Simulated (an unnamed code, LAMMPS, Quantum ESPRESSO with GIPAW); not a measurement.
# From local structure to NMR parameters in Si5Ba5O15

The model is a silicate glass of 25 atoms, Si5Ba5O15, relaxed by DFT.

| atom | surroundings | further | mean bond (Å) | bridge angle (°) |
| --- | --- | --- | --- | --- |
| Si1 | Q2 | next 2 Si | 1.656 | 138 |
| Si2 | Q1 | next 1 Si | 1.655 | 126 |
| Si3 | Q2 | next 2 Si | 1.660 | 130 |
| Si4 | Q3 | next 3 Si | 1.646 | 141 |
| Si5 | Q2 | next 2 Si | 1.638 | 134 |
| Ba6 | Ba[7] | - | 2.794 | - |
| Ba7 | Ba[7] | - | 2.807 | - |
| Ba8 | Ba[7] | - | 2.898 | - |
| Ba9 | Ba[7] | - | 2.863 | - |
| Ba10 | Ba[7] | - | 2.893 | - |
| O11 | non-bridging Si-O | near 2 Ba | 1.635 | - |
| O12 | non-bridging Si-O | near 3 Ba | 1.626 | - |
| O13 | non-bridging Si-O | near 3 Ba | 1.646 | - |
| O14 | non-bridging Si-O | near 3 Ba | 1.601 | - |
| O15 | non-bridging Si-O | near 3 Ba | 1.613 | - |
| O16 | non-bridging Si-O | near 3 Ba | 1.638 | - |
| O17 | bridging Si-O-Si | near 2 Ba | 1.687 | 128 |
| O18 | non-bridging Si-O | near 3 Ba | 1.604 | - |
| O19 | non-bridging Si-O | near 3 Ba | 1.617 | - |
| O20 | bridging Si-O-Si | near 1 Ba | 1.682 | 126 |
| O21 | non-bridging Si-O | near 3 Ba | 1.614 | - |
| O22 | bridging Si-O-Si | near 2 Ba | 1.689 | 149 |
| O23 | non-bridging Si-O | near 2 Ba | 1.633 | - |
| O24 | bridging Si-O-Si | near 1 Ba | 1.670 | 132 |
| O25 | bridging Si-O-Si | near 1 Ba | 1.667 | 143 |

**Question.** What NMR parameters does DFT with PBE give for these sites (GIPAW shieldings, PAW field gradients)?

Reference lines, from the same functional and files: 29Si: δ = (307.6 − σ) / 1.246, zero at TMS, fitted to 11 measured sites in Al2Si2O5(OH)4, Al2SiO5, BaSiO3, Li2Si2O5, LiAlSi2O6, Mg3Si4O10(OH)2, Na2Si2O5, SiO2 and SrLi2SiO4 and others, with a scatter of 1.4 ppm (standard error over the points kept). Those crystals were relaxed in atoms and cell by the unnamed code on the PAW set used for this model (soft_1). The σ that goes into the line is σ_iso plus the shape term of a spherical sample, 8.7 ppm here. The silicon line rests on four-coordinate oxides alone.

σ_iso holds no macroscopic shape term. C_Q is for 17O and 137Ba.

| atom | σ_iso (ppm) | span (ppm) | δ_iso (ppm) | C_Q (MHz) | η_Q |
| --- | --- | --- | --- | --- | --- |
| Si1 | 407.1 | 110.5 | -86.8 | - | - |
| Si2 | 399.2 | 73.5 | -80.4 | - | - |
| Si3 | 402.5 | 109.2 | -83.1 | - | - |
| Si4 | 414.4 | 74.4 | -92.7 | - | - |
| Si5 | 409.9 | 70.4 | -89.1 | - | - |
| Ba6 | 5019 | 325 | - | -77.1 | 0.68 |
| Ba7 | 4844 | 543 | - | 57.3 | 0.51 |
| Ba8 | 5091 | 428 | - | -74.0 | 0.49 |
| Ba9 | 5136 | 257 | - | 44.6 | 0.78 |
| Ba10 | 5112 | 373 | - | -93.0 | 0.42 |
| O11 | 61.7 | 128.0 | - | -2.33 | 0.24 |
| O12 | 70.4 | 93.5 | - | -2.99 | 0.22 |
| O13 | 40.9 | 81.7 | - | -3.01 | 0.16 |
| O14 | 65.7 | 81.1 | - | -2.69 | 0.37 |
| O15 | 72.0 | 43.9 | - | -3.21 | 0.12 |
| O16 | 63.2 | 120.1 | - | -3.15 | 0.23 |
| O17 | 156.9 | 32.5 | - | -4.41 | 0.57 |
| O18 | 57.7 | 125.1 | - | -2.40 | 0.73 |
| O19 | 38.8 | 113.4 | - | -2.59 | 0.27 |
| O20 | 143.2 | 33.0 | - | -4.63 | 0.67 |
| O21 | 116.3 | 95.4 | - | -2.96 | 0.35 |
| O22 | 178.0 | 64.3 | - | -5.94 | 0.06 |
| O23 | 29.6 | 74.2 | - | -2.91 | 0.37 |
| O24 | 173.3 | 62.0 | - | -5.33 | 0.44 |
| O25 | 167.0 | 83.1 | - | -5.31 | 0.10 |

Non-bridging oxygens have smaller couplings than bridging ones (mean P_Q 2.9 against 5.3 MHz), as their bonds to the modifiers are more ionic. The mean 29Si shift falls with the number of bridging anions, by 6 ppm per bridge from Q1 to Q3, the order on which Qn assignments rest, though with so few atoms angles weigh in as well. A cell this small, quenched at 100 K/ps, samples local units but gives no reliable shares of them. Strain and the lack of motion tend to raise the couplings of tetrahedral and modifier sites above measured ones. In tests on four oxide crystals this set-up gave field gradients 4 to 9 % above those of a second PAW code at oxygen, and 6 % below at Al in corundum. Spin-orbit coupling is missing, which matters for the heavy atoms and their light neighbours. Semilocal functionals place the empty d states of Ba too low, which deshields neighbouring O and F too much. The k mesh (2×2×2, shifted) is coarse and was not converged for this cell.

Measured cost of this study's runs, whether or not they are used above (PBE, BaSiO3, 25 atoms, k-mesh 2×2×2), on shared hosts:

| program | run | cutoff | hardware | wall time |
| --- | --- | --- | --- | --- |
| unnamed code | SCF and fields at the nuclei | 420 eV | 4 threads of Arm Neoverse V1 | 13 s |

Each time is that of one step. Some steps read the files of earlier runs, which need not all be listed here.

[Hosts, paths, dates, database ids (printed as entryN), source tags and the programs' standing remarks are cut or masked in the printed files.]

[Where a shifted k mesh is named, it is that of the shielding runs; field gradients and relaxations by the unnamed code can have run on the unshifted mesh.]

[This study's Quantum ESPRESSO runs used a patched development version (8.0dev).]
